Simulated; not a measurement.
# Cl on Ti(0001): change of the work function

Wanted: Δφ(θ) for Cl/Ti(0001), starting from the fcc site.

Main program and level: unnamed code; plane-wave DFT, PBE, built-in PAW (set soft_1); PAW set soft_1.

## Step 1: Set-up

The cell holds 4 atoms: 4 Ti. Cell: a = 2.950 Å, b = 2.950 Å, c = 25.027 Å, α = 90.0°, β = 90.0°, γ = 60.0°. Vacuum lies along c.

## Step 2: The clean slab

The bare slab comes first, as the zero from which every change is counted. The two lowest layers are held at bulk places and the upper ones relax. The dipole correction removes the false field that a one-sided slab makes across the periodic vacuum, so each face gets a flat vacuum level of its own.

input.yaml reads:

```yaml
crystal:
  lattice:
    - [2.95, 0.0, 0.0]
    - [1.475, 2.5547749412, 0.0]
    - [0.0, 0.0, 25.0269]
  atoms:
    - { symbol: Ti, position: [0.6666666667, 0.6666666667, 0.3596130564] }
    - { symbol: Ti, position: [0.0, 0.0, 0.4532043521] }
    - { symbol: Ti, position: [0.6666666667, 0.6666666667, 0.5467956479] }
    - { symbol: Ti, position: [0.0, 0.0, 0.6403869436] }
kpoints:
  mp_grid: { grid: [12, 12, 1] }
hamiltonian:
  xc: pbe
  pseudopotentials: { kind: paw, paw: { folder: soft_1 } }
scf:
  occupations: { method: fermi_dirac, width: 0.1 }
  convergence: { dr2_threshold: 1.0e-08 }
efield:
  axis: 3
  dipole_correction: true
  ramp_position: 0.97
  ramp_width: 0.06
relax:
  f_tol: 0.02
  max_steps: 60
  constraints: [{ sites: [0, 1] }]
output:
  write_potential: true
  write_density: true
  volumetric_format: npy
```

The run is started by

```sh
> dft run input.yaml --threads 4 --pin off --max-ram 16384MiB --backend cpu --events-out ev --progress --plain --runs-dir out
```

Numbers of over 12 decimals in the logs are rounded to 6 here.

Log:

```text
Engine: dft, aarch64-unknown-linux-gnu
Pseudopotentials: kind: paw
Pseudopotential: Ti, paw, valence charge 12, recommended cutoff 420 eV (normal), soft_1/Ti.paw
Functional definition: PBE
  parameter kappa = 0.804
  parameter beta = 0.066725
  exchange = pbe_x(kappa = kappa, mu = beta*pi^2/3)
  correlation = pbe_c(beta = beta)
Crystal: 4 atoms, lattice volume = 188.617 Å³
Basis set: ecut = 420 eV, 3611 PW (Γ), exchange–correlation on 40×40×360 points (8 copies of the dense FFT grid, shifted against one another)
Bands: 29, of which v1, the nominal top of the filled ones, is band 24 counted from 1 (23 counted from 0)
Symmetry: 6 space group operations
k-points: 19 of 144 (time reversal used)
Non-local potential: Ti, projectors of the file, l = 0: 3, l = 1: 2, l = 2: 3, l = 3: 1
PAW form: soft (Blöchl's): semilocal exchange-correlation on the pseudo side does not see the compensation charge
PAW one-centre angular grid: Ti, 590 points (default); XC on 64 Gauss nodes
Initial density: superposition of atomic densities (neutral atoms: chi_scale 0, normalization atom)
Initial wavefunctions: pseudopotential atomic-orbital guess
Functional: x = pbe(κ = 0.804, μ = 0.219515), c = pbe(β = 0.066725)
SCF iter   1: F=—  HF=-10000.227959 eV  |F-HF|=—  |Δ(HF+E_count)|=         —  Δρ=5.77e-2  dr2=7.56e1  ethr=3.10e-3  p=0.000 e·Å  D=1.73e-14 V/Å  ΔV_dip=-0.00 eV  dr2_dipole=2.93e-9  V_vac-E_F(+/−)=7.80/7.80 eV  ⟨swp⟩=9.5  Hψ=2740  notcnv=0
efield: sawtooth ramp at fractional position 0.9700 (set: `efield.ramp_position`, or a place that a band, a saddle search or an elastic batch's reference lends), width 0.0600; the density the first Hamiltonian is built on has a dipole p = 0.000 e·Å; the dipole correction subtracts the counter field D = 1.73e-14 V/Å, which shifts the + side's vacuum level by -0.00 eV against the − side's; the planar-averaged density in the ramp window peaks in size at 1.4e-6 e/Å³
preconditioner: auto → LDOS  [metal: Δε(μ)=0.014 eV  Ē_g=2.624 eV  σ=0.100 eV  W_gap=0.04  n_scr=16 (ndim 8)  ℏωp=10.8 eV  f_vac=0.537  D(μ)=6.50/eV (n_scr^D=36)  β→1.0]
SCF iter   2: F=—  HF=-9998.497188 eV  |F-HF|=—  |Δ(HF+E_count)|=    1.73e0  Δρ=4.13e-2  dr2=4.34e1  ethr=3.10e-3  p=-0.002 e·Å  D=-1.55e-3 V/Å  ΔV_dip=0.04 eV  dr2_dipole=1.32e-3  V_vac-E_F(+/−)=2.66/2.62 eV  ⟨swp⟩=5.8  Hψ=4154  notcnv=0
automatic band count: the SCF goes on with 34 bands, as 29 were too few: the levels above may hold too much charge
SCF iter   3: F=—  HF=-9996.865249 eV  |F-HF|=—  |Δ(HF+E_count)|=    1.63e0  Δρ=6.81e-3  dr2=7.61e-1  ethr=3.10e-3  p=0.001 e·Å  D=6.91e-4 V/Å  ΔV_dip=-0.02 eV  dr2_dipole=1.49e-4  V_vac-E_F(+/−)=5.13/5.15 eV  ⟨swp⟩=4.1  Hψ=1615  notcnv=0
SCF iter   4: F=—  HF=-9996.825869 eV  |F-HF|=—  |Δ(HF+E_count)|=   3.94e-2  Δρ=3.71e-3  dr2=6.74e-2  ethr=1.59e-3  p=0.000 e·Å  D=1.51e-4 V/Å  ΔV_dip=-0.00 eV  dr2_dipole=2.51e-4  V_vac-E_F(+/−)=4.67/4.68 eV  ⟨swp⟩=1.9  Hψ=812  notcnv=0
SCF iter   5: F=—  HF=-9996.827558 eV  |F-HF|=—  |Δ(HF+E_count)|=   1.69e-3  Δρ=2.10e-3  dr2=8.40e-3  ethr=1.40e-4  p=0.000 e·Å  D=1.64e-4 V/Å  ΔV_dip=-0.00 eV  dr2_dipole=1.26e-5  V_vac-E_F(+/−)=4.56/4.57 eV  ⟨swp⟩=2.1  Hψ=983  notcnv=0
SCF iter   6: F=—  HF=-9996.826494 eV  |F-HF|=—  |Δ(HF+E_count)|=   1.06e-3  Δρ=4.65e-4  dr2=2.03e-3  ethr=1.75e-5  p=0.000 e·Å  D=5.06e-5 V/Å  ΔV_dip=-0.00 eV  dr2_dipole=3.36e-5  V_vac-E_F(+/−)=4.49/4.50 eV  ⟨swp⟩=2.9  Hψ=1256  notcnv=0
SCF iter   7: F=—  HF=-9996.826649 eV  |F-HF|=—  |Δ(HF+E_count)|=   1.55e-4  Δρ=2.32e-4  dr2=2.08e-4  ethr=4.22e-6  p=0.000 e·Å  D=5.89e-6 V/Å  ΔV_dip=-0.00 eV  dr2_dipole=8.81e-6  V_vac-E_F(+/−)=4.44/4.44 eV  ⟨swp⟩=1.9  Hψ=688  notcnv=0
SCF iter   8: F=—  HF=-9996.826641 eV  |F-HF|=—  |Δ(HF+E_count)|=   7.94e-6  Δρ=1.18e-4  dr2=9.36e-5  ethr=4.34e-7  p=-0.000 e·Å  D=-7.96e-6 V/Å  ΔV_dip=0.00 eV  dr2_dipole=1.62e-6  V_vac-E_F(+/−)=4.42/4.42 eV  ⟨swp⟩=2.2  Hψ=922  notcnv=0
SCF iter   9: F=—  HF=-9996.826691 eV  |F-HF|=—  |Δ(HF+E_count)|=   4.93e-5  Δρ=3.58e-5  dr2=1.10e-5  ethr=1.95e-7  p=-0.000 e·Å  D=-5.27e-6 V/Å  ΔV_dip=0.00 eV  dr2_dipole=2.45e-7  V_vac-E_F(+/−)=4.42/4.42 eV  ⟨swp⟩=1.6  Hψ=674  notcnv=0
SCF iter  10: F=—  HF=-9996.826690 eV  |F-HF|=—  |Δ(HF+E_count)|=   9.12e-7  Δρ=9.07e-6  dr2=2.30e-7  ethr=2.29e-8  p=-0.000 e·Å  D=-1.70e-6 V/Å  ΔV_dip=0.00 eV  dr2_dipole=7.98e-9  V_vac-E_F(+/−)=4.41/4.41 eV  ⟨swp⟩=1.9  Hψ=721  notcnv=0
SCF iter  11: F=—  HF=-9996.826719 eV  |F-HF|=—  |Δ(HF+E_count)|=   2.91e-5  Δρ=3.27e-6  dr2=2.30e-8  ethr=4.79e-10  p=-0.000 e·Å  D=-9.16e-7 V/Å  ΔV_dip=0.00 eV  dr2_dipole=2.44e-13  V_vac-E_F(+/−)=4.41/4.41 eV  ⟨swp⟩=3.4  Hψ=1252  notcnv=0
SCF iter  12: F=-9996.826719 eV  HF=-9996.826719 eV  |F-HF|=9.71e-9  |Δ(HF+E_count)|=   1.43e-8  Δρ=1.17e-6  dr2=2.75e-9  ethr=2.08e-11  p=0.000 e·Å  D=9.97e-8 V/Å  ΔV_dip=-0.00 eV  dr2_dipole=3.30e-11  V_vac-E_F(+/−)=4.41/4.41 eV  ⟨swp⟩=9.2  Hψ=3760  notcnv=0
SCF 1 converged in 12 iterations: F = -9996.826719 eV  dr2 = 2.75e-9
  greatest PAW one-centre occupation: 0.999 electrons in one spin orbital (limit 2), on the Ti atom at site 1 (counted from 0), in its partial waves of l = 0
relax step   1: F+E_penalty+E_count = -9996.82671899 eV  Δ(F+E_penalty+E_count) = +0.000e0 eV  max|allowed force component| = 6.136e-1 eV/Å  Δτ_max = 0.0000 Å  (12 SCF iters, accepted)
Bands: 34, of which v1, the nominal top of the filled ones, is band 24 counted from 1 (23 counted from 0)
Initial density: handed on by an earlier stage of this run
Initial wavefunctions: those handed on with the density
SCF iter   1: F=—  HF=-9997.025416 eV  |F-HF|=—  |Δ(HF+E_count)|=         —  Δρ=1.57e-2  dr2=3.17e0  ethr=3.10e-3  p=-0.000 e·Å  D=-4.16e-7 V/Å  ΔV_dip=0.00 eV  dr2_dipole=1.49e-1  V_vac-E_F(+/−)=4.45/4.45 eV  ⟨swp⟩=4.9  Hψ=1957  notcnv=0
efield: sawtooth ramp at fractional position 0.9700 (set: `efield.ramp_position`, or a place that a band, a saddle search or an elastic batch's reference lends), width 0.0600; the density the first Hamiltonian is built on has a dipole p = -0.000 e·Å; the dipole correction subtracts the counter field D = -4.16e-7 V/Å, which shifts the + side's vacuum level by +0.00 eV against the − side's; the planar-averaged density in the ramp window peaks in size at 3.9e-6 e/Å³
preconditioner: auto → LDOS  [metal: Δε(μ)=0.008 eV  Ē_g=2.864 eV  σ=0.100 eV  W_gap=0.02  n_scr=16 (ndim 8)  ℏωp=10.8 eV  f_vac=0.560  D(μ)=7.31/eV (n_scr^D=62)  β→1.0]
[...]
SCF iter   7: F=—  HF=-9996.866013 eV  |F-HF|=—  |Δ(HF+E_count)|=   2.64e-5  Δρ=3.78e-5  dr2=4.56e-6  ethr=1.29e-7  p=0.005 e·Å  D=4.58e-3 V/Å  ΔV_dip=-0.11 eV  dr2_dipole=1.08e-6  V_vac-E_F(+/−)=4.32/4.43 eV  ⟨swp⟩=2.0  Hψ=789  notcnv=0
SCF iter   8: F=—  HF=-9996.866037 eV  |F-HF|=—  |Δ(HF+E_count)|=   2.42e-5  Δρ=1.42e-5  dr2=1.60e-6  ethr=9.50e-9  p=0.005 e·Å  D=4.32e-3 V/Å  ΔV_dip=-0.11 eV  dr2_dipole=3.06e-7  V_vac-E_F(+/−)=4.32/4.43 eV  ⟨swp⟩=2.4  Hψ=961  notcnv=0
SCF iter   9: F=—  HF=-9996.866037 eV  |F-HF|=—  |Δ(HF+E_count)|=   1.96e-7  Δρ=5.13e-6  dr2=7.14e-8  ethr=3.33e-9  p=0.004 e·Å  D=4.27e-3 V/Å  ΔV_dip=-0.11 eV  dr2_dipole=1.48e-10  V_vac-E_F(+/−)=4.32/4.43 eV  ⟨swp⟩=2.1  Hψ=784  notcnv=0
SCF iter  10: F=—  HF=-9996.866037 eV  |F-HF|=—  |Δ(HF+E_count)|=   4.67e-8  Δρ=1.65e-6  dr2=1.65e-8  ethr=2.08e-11  p=0.004 e·Å  D=4.26e-3 V/Å  ΔV_dip=-0.11 eV  dr2_dipole=9.79e-10  V_vac-E_F(+/−)=4.32/4.43 eV  ⟨swp⟩=10.0  Hψ=4023  notcnv=0
SCF iter  11: F=-9996.866037 eV  HF=-9996.866037 eV  |F-HF|=7.31e-10  |Δ(HF+E_count)|=   7.84e-9  Δρ=6.25e-7  dr2=1.26e-9  ethr=2.08e-11  p=0.004 e·Å  D=4.26e-3 V/Å  ΔV_dip=-0.11 eV  dr2_dipole=1.43e-10  V_vac-E_F(+/−)=4.32/4.43 eV  ⟨swp⟩=8.6  Hψ=3388  notcnv=0
SCF 2 converged in 11 iterations: F = -9996.866037 eV  dr2 = 1.26e-9
relax step   2: F+E_penalty+E_count = -9996.86603743 eV  Δ(F+E_penalty+E_count) = -3.932e-2 eV  max|allowed force component| = 4.335e-1 eV/Å  Δτ_max = 0.1966 Å  (11 SCF iters, accepted)
iter 1 solved again at ethr=1.58e-3 eV; its pass at ethr=3.10e-3 eV (dr2=7.57e-1 eV) is discarded
SCF iter   1: F=—  HF=-9996.915269 eV  |F-HF|=—  |Δ(HF+E_count)|=         —  Δρ=7.75e-3  dr2=8.65e-1  ethr=1.58e-3  p=0.004 e·Å  D=4.26e-3 V/Å  ΔV_dip=-0.11 eV  dr2_dipole=3.94e-2  V_vac-E_F(+/−)=4.31/4.42 eV  ⟨swp⟩=1.0  Hψ=2222  notcnv=0
efield: sawtooth ramp at fractional position 0.9700 (set: `efield.ramp_position`, or a place that a band, a saddle search or an elastic batch's reference lends), width 0.0600; the density the first Hamiltonian is built on has a dipole p = 0.004 e·Å; the dipole correction subtracts the counter field D = 4.26e-3 V/Å, which shifts the + side's vacuum level by -0.11 eV against the − side's; the planar-averaged density in the ramp window peaks in size at 3.3e-6 e/Å³
preconditioner: auto → LDOS  [metal: Δε(μ)=0.012 eV  Ē_g=2.792 eV  σ=0.100 eV  W_gap=0.03  n_scr=16 (ndim 8)  ℏωp=10.8 eV  f_vac=0.555  D(μ)=7.84/eV (n_scr^D=74)  β→1.0]
SCF iter   2: F=—  HF=-9996.887519 eV  |F-HF|=—  |Δ(HF+E_count)|=   2.77e-2  Δρ=3.85e-3  dr2=1.30e-1  ethr=1.58e-3  p=-0.001 e·Å  D=-1.06e-3 V/Å  ΔV_dip=0.03 eV  dr2_dipole=2.36e-4  V_vac-E_F(+/−)=4.46/4.44 eV  ⟨swp⟩=2.1  Hψ=803  notcnv=0
SCF iter   3: F=—  HF=-9996.883355 eV  |F-HF|=—  |Δ(HF+E_count)|=   4.16e-3  Δρ=1.02e-3  dr2=7.67e-3  ethr=2.70e-4  p=0.001 e·Å  D=1.34e-3 V/Å  ΔV_dip=-0.03 eV  dr2_dipole=2.61e-4  V_vac-E_F(+/−)=4.39/4.43 eV  ⟨swp⟩=2.0  Hψ=876  notcnv=0
SCF iter   4: F=—  HF=-9996.882810 eV  |F-HF|=—  |Δ(HF+E_count)|=   5.45e-4  Δρ=2.16e-4  dr2=1.82e-4  ethr=1.60e-5  p=0.001 e·Å  D=1.36e-3 V/Å  ΔV_dip=-0.03 eV  dr2_dipole=4.10e-5  V_vac-E_F(+/−)=4.39/4.43 eV  ⟨swp⟩=2.0  Hψ=781  notcnv=0
SCF iter   5: F=—  HF=-9996.882832 eV  |F-HF|=—  |Δ(HF+E_count)|=   2.18e-5  Δρ=8.50e-5  dr2=4.05e-5  ethr=3.80e-7  p=0.002 e·Å  D=1.57e-3 V/Å  ΔV_dip=-0.04 eV  dr2_dipole=6.25e-6  V_vac-E_F(+/−)=4.39/4.43 eV  ⟨swp⟩=2.1  Hψ=874  notcnv=0
SCF iter   6: F=—  HF=-9996.882867 eV  |F-HF|=—  |Δ(HF+E_count)|=   3.47e-5  Δρ=3.27e-5  dr2=6.63e-6  ethr=8.45e-8  p=0.002 e·Å  D=1.76e-3 V/Å  ΔV_dip=-0.04 eV  dr2_dipole=1.45e-7  V_vac-E_F(+/−)=4.38/4.42 eV  ⟨swp⟩=2.1  Hψ=818  notcnv=0
SCF iter   7: F=—  HF=-9996.882901 eV  |F-HF|=—  |Δ(HF+E_count)|=   3.45e-5  Δρ=1.42e-5  dr2=1.09e-6  ethr=1.38e-8  p=0.002 e·Å  D=1.89e-3 V/Å  ΔV_dip=-0.05 eV  dr2_dipole=1.47e-7  V_vac-E_F(+/−)=4.38/4.42 eV  ⟨swp⟩=2.1  Hψ=850  notcnv=0
SCF iter   8: F=—  HF=-9996.882901 eV  |F-HF|=—  |Δ(HF+E_count)|=   1.72e-7  Δρ=5.88e-6  dr2=2.71e-7  ethr=2.26e-9  p=0.002 e·Å  D=1.96e-3 V/Å  ΔV_dip=-0.05 eV  dr2_dipole=1.60e-8  V_vac-E_F(+/−)=4.37/4.42 eV  ⟨swp⟩=2.2  Hψ=896  notcnv=0
SCF iter   9: F=-9996.882901 eV  HF=-9996.882901 eV  |F-HF|=7.76e-9  |Δ(HF+E_count)|=   1.82e-8  Δρ=1.68e-6  dr2=8.01e-9  ethr=2.08e-11  p=0.002 e·Å  D=2.00e-3 V/Å  ΔV_dip=-0.05 eV  dr2_dipole=8.86e-12  V_vac-E_F(+/−)=4.37/4.42 eV  ⟨swp⟩=8.4  Hψ=4577  notcnv=0
SCF 3 converged in 9 iterations: F = -9996.882901 eV  dr2 = 8.01e-9
relax step   3: F+E_penalty+E_count = -9996.88290145 eV  Δ(F+E_penalty+E_count) = -1.686e-2 eV  max|allowed force component| = 1.166e-2 eV/Å  Δτ_max = 0.0905 Å  (9 SCF iters, accepted)
NSCF: frozen V_eff on 19 k-points
the band table was solved once a step of the walk had ended and its energy, with any forces and stress, was formed, with the checks that follow a solve (2989 applications of the Hamiltonian). They found nothing against the state; the energy, forces and stress were not computed again (output.eigenvalues in the input reference)
WARN: The output density's exchange-correlation potential varies sharply where the density is thin. Do not read a vacuum level from v_tot or v_xc, or from such a field of the output density. On a cell that repeats whose density bears no net charge and no dipole along the vacuum's axis use v_es (v_loc + v_h of the components); under efield.dipole_correction with no amplitude use v_es + v_field, which holds any externa [...]
SCF converged after 9 iterations
Free energy (F): -9996.882901 eV
Harris-Foulkes:  -9996.882901 eV  (|F-HF|=7.76e-9)
Internal energy: -9996.629962 eV  (E = F + TS)
E sigma→0 (E₀):  -9996.756432 eV
Entropy (-TS):   -0.252939 eV (-63.235 meV/atom)
Fermi energy:    2.256908 eV
Dipole field:    D = 0.002001 V/Å  (p = 0.002085 e·Å, saw-weighted, corrected)
Work function:   Φ+ = 4.3737 eV   Φ− = 4.4238 eV
Levels:          The Fermi level and band energies are counted from a zero that moves with the ramp; work functions are not
--- Per-component energies (eV) ---
  E_band       = -1162.329231
  E_kinetic    = 1121.697169
  E_local      = -50414.511054  (includes V_loc(G=0)·N_el)
  E_nonlocal   = 242.662554
  E_hartree    = 24580.925747
  E_xc         = -461.869374
  E_vxc        = -578.038291  (∫ρ·V_xc dr)
  E_paw        = -4168.869058  (= ΣΔE_a)
  E_vpaw       = -695.979711  (= ΣTr[D̂ρ^β])
  E_aug_tail   = -0.000322  (compensation charges beyond the density's cutoff)
  E_efield     = 0.000002  (sawtooth field / dipole correction)
  E_vefield    = 0.000924  (∫n·V_field dr)
  E_ewald      = 19103.334373
  E_smearing   = -0.252939  (= −TS)
  E_closure    = -0.000000  (closes the sum)
  Σ components = -9996.882901   (vs F -9996.882901, Δ=0.00e0)
--- Forces (eV/Å), atoms counted from 1 ---
  atom   1  Ti     0.00000000     0.00000000     0.60815861
  atom   2  Ti    -0.00000000    -0.00000000    -0.58781139
  atom   3  Ti     0.00000000     0.00000000    -0.00861755
  atom   4  Ti    -0.00000000    -0.00000000    -0.01166249
  max |Σ_I F_I| component: 6.72e-5 eV/Å
--- Band table (eV; the first three rows and the last of 19) ---
  k-point 0: bands = [... 20 lower, 2.0178, 2.2483, 2.6827, 2.7609, 2.9021, 2.9021, 2.9751, 2.9751, ... 6 higher]
  k-point 1: bands = [... 20 lower, 1.9561, 2.2162, 2.5065, 2.6113, 2.8117, 2.9036, 3.0063, 3.0561, ... 6 higher]
  k-point 2: bands = [... 20 lower, 1.7152, 1.9865, 2.1180, 2.4241, 2.5283, 2.6941, 2.9689, 3.2036, ... 6 higher]
  k-point 18: bands = [... 20 lower, 1.0938, 1.4749, 1.5589, 2.2050, 2.2130, 2.3467, 2.3840, 2.5373, ... 6 higher]
--- Relaxed structure (3 steps of the walk, 3 accepted, 0 SCFs on fresh bases) ---
  F+E_penalty+E_count = -9996.88290145 eV   max|allowed force component| = 1.166e-2 eV/Å
  atoms:
    - { symbol: Ti, position: [0.666667, 0.666667, 0.3596130564] }
    - { symbol: Ti, position: [0.0, 0.0, 0.4532043521] }
    - { symbol: Ti, position: [0.666667, 0.666667, 0.549504] }
    - { symbol: Ti, position: [0, 0, 0.636147] }
```

Elapsed: 11 s, on 4 threads of Arm Neoverse V1, shared host; peak memory 0.51 GiB.

Relaxation path:

```tsv
step	energy less that of the first step (eV)	largest force component (eV/Å)
1	0.0000	0.6136
2	-0.0393	0.4335
3	-0.0562	0.0117
```

Forces are held to the 6 operations that the run works with; a distortion that breaks them can't arise in this run.

The atoms that moved most (Å):

```tsv
atom	dx	dy	dz	length
Ti4	0.000	0.000	-0.106	0.106
Ti3	0.000	0.000	0.068	0.068
```

Final coordinates:

```xyz
4
Lattice="2.9500 0.0000 0.0000 1.4750 2.5548 0.0000 0.0000 0.0000 25.0269" Properties=species:S:1:pos:R:3
Ti    2.9500    1.7032    9.0000
Ti    0.0000    0.0000   11.3423
Ti    2.9500    1.7032   13.7524
Ti    0.0000    0.0000   15.9208
```

Numbers from this step:

| Quantity | Value |
| --- | --- |
| energy at zero smearing | -9996.7564 eV |
| work function, upper face | 4.374 eV |
| work function, lower face | 4.424 eV |
| dipole along the normal | 0.002085 e·Å |
| step between the vacuum levels | -0.05007 eV |

Running mean over 2.342 Å of the planar mean; the ramp of the sawtooth is left out. Electron's electrostatic potential energy less the Fermi level against z:

```tsv
z (Å)	electron's electrostatic potential energy less the Fermi level (eV)
4	4.42
5	4.40
6	4.24
7	2.88
8	-3.56
9	-7.41
10	-7.27
11	-7.26
12	-7.03
13	-6.97
14	-7.63
15	-8.44
16	-7.48
17	-2.99
18	3.07
19	4.22
20	4.36
21	4.37
```

The relaxation took 3 steps and lowered the energy by 0.056 eV; the largest force on the free atoms ends at 0.012 eV/Å.

The work function of the upper face is 4.37 eV.

[end of part 1 of 4]

[Logs are printed without paths, hosts, clocks, repeated set-up lines and the standing remarks that a program may print on its own settings, such as how far it seeks lower states.]

[Hosts, paths, dates, database ids (printed as entryN), source tags and the programs' standing remarks are cut or masked in the printed files.]

[Maps of the electrostatic potential energy from the program leave out the sawtooth potential of an applied field or a dipole correction, so their vacuum need not be flat; planar profiles and work functions include it.]
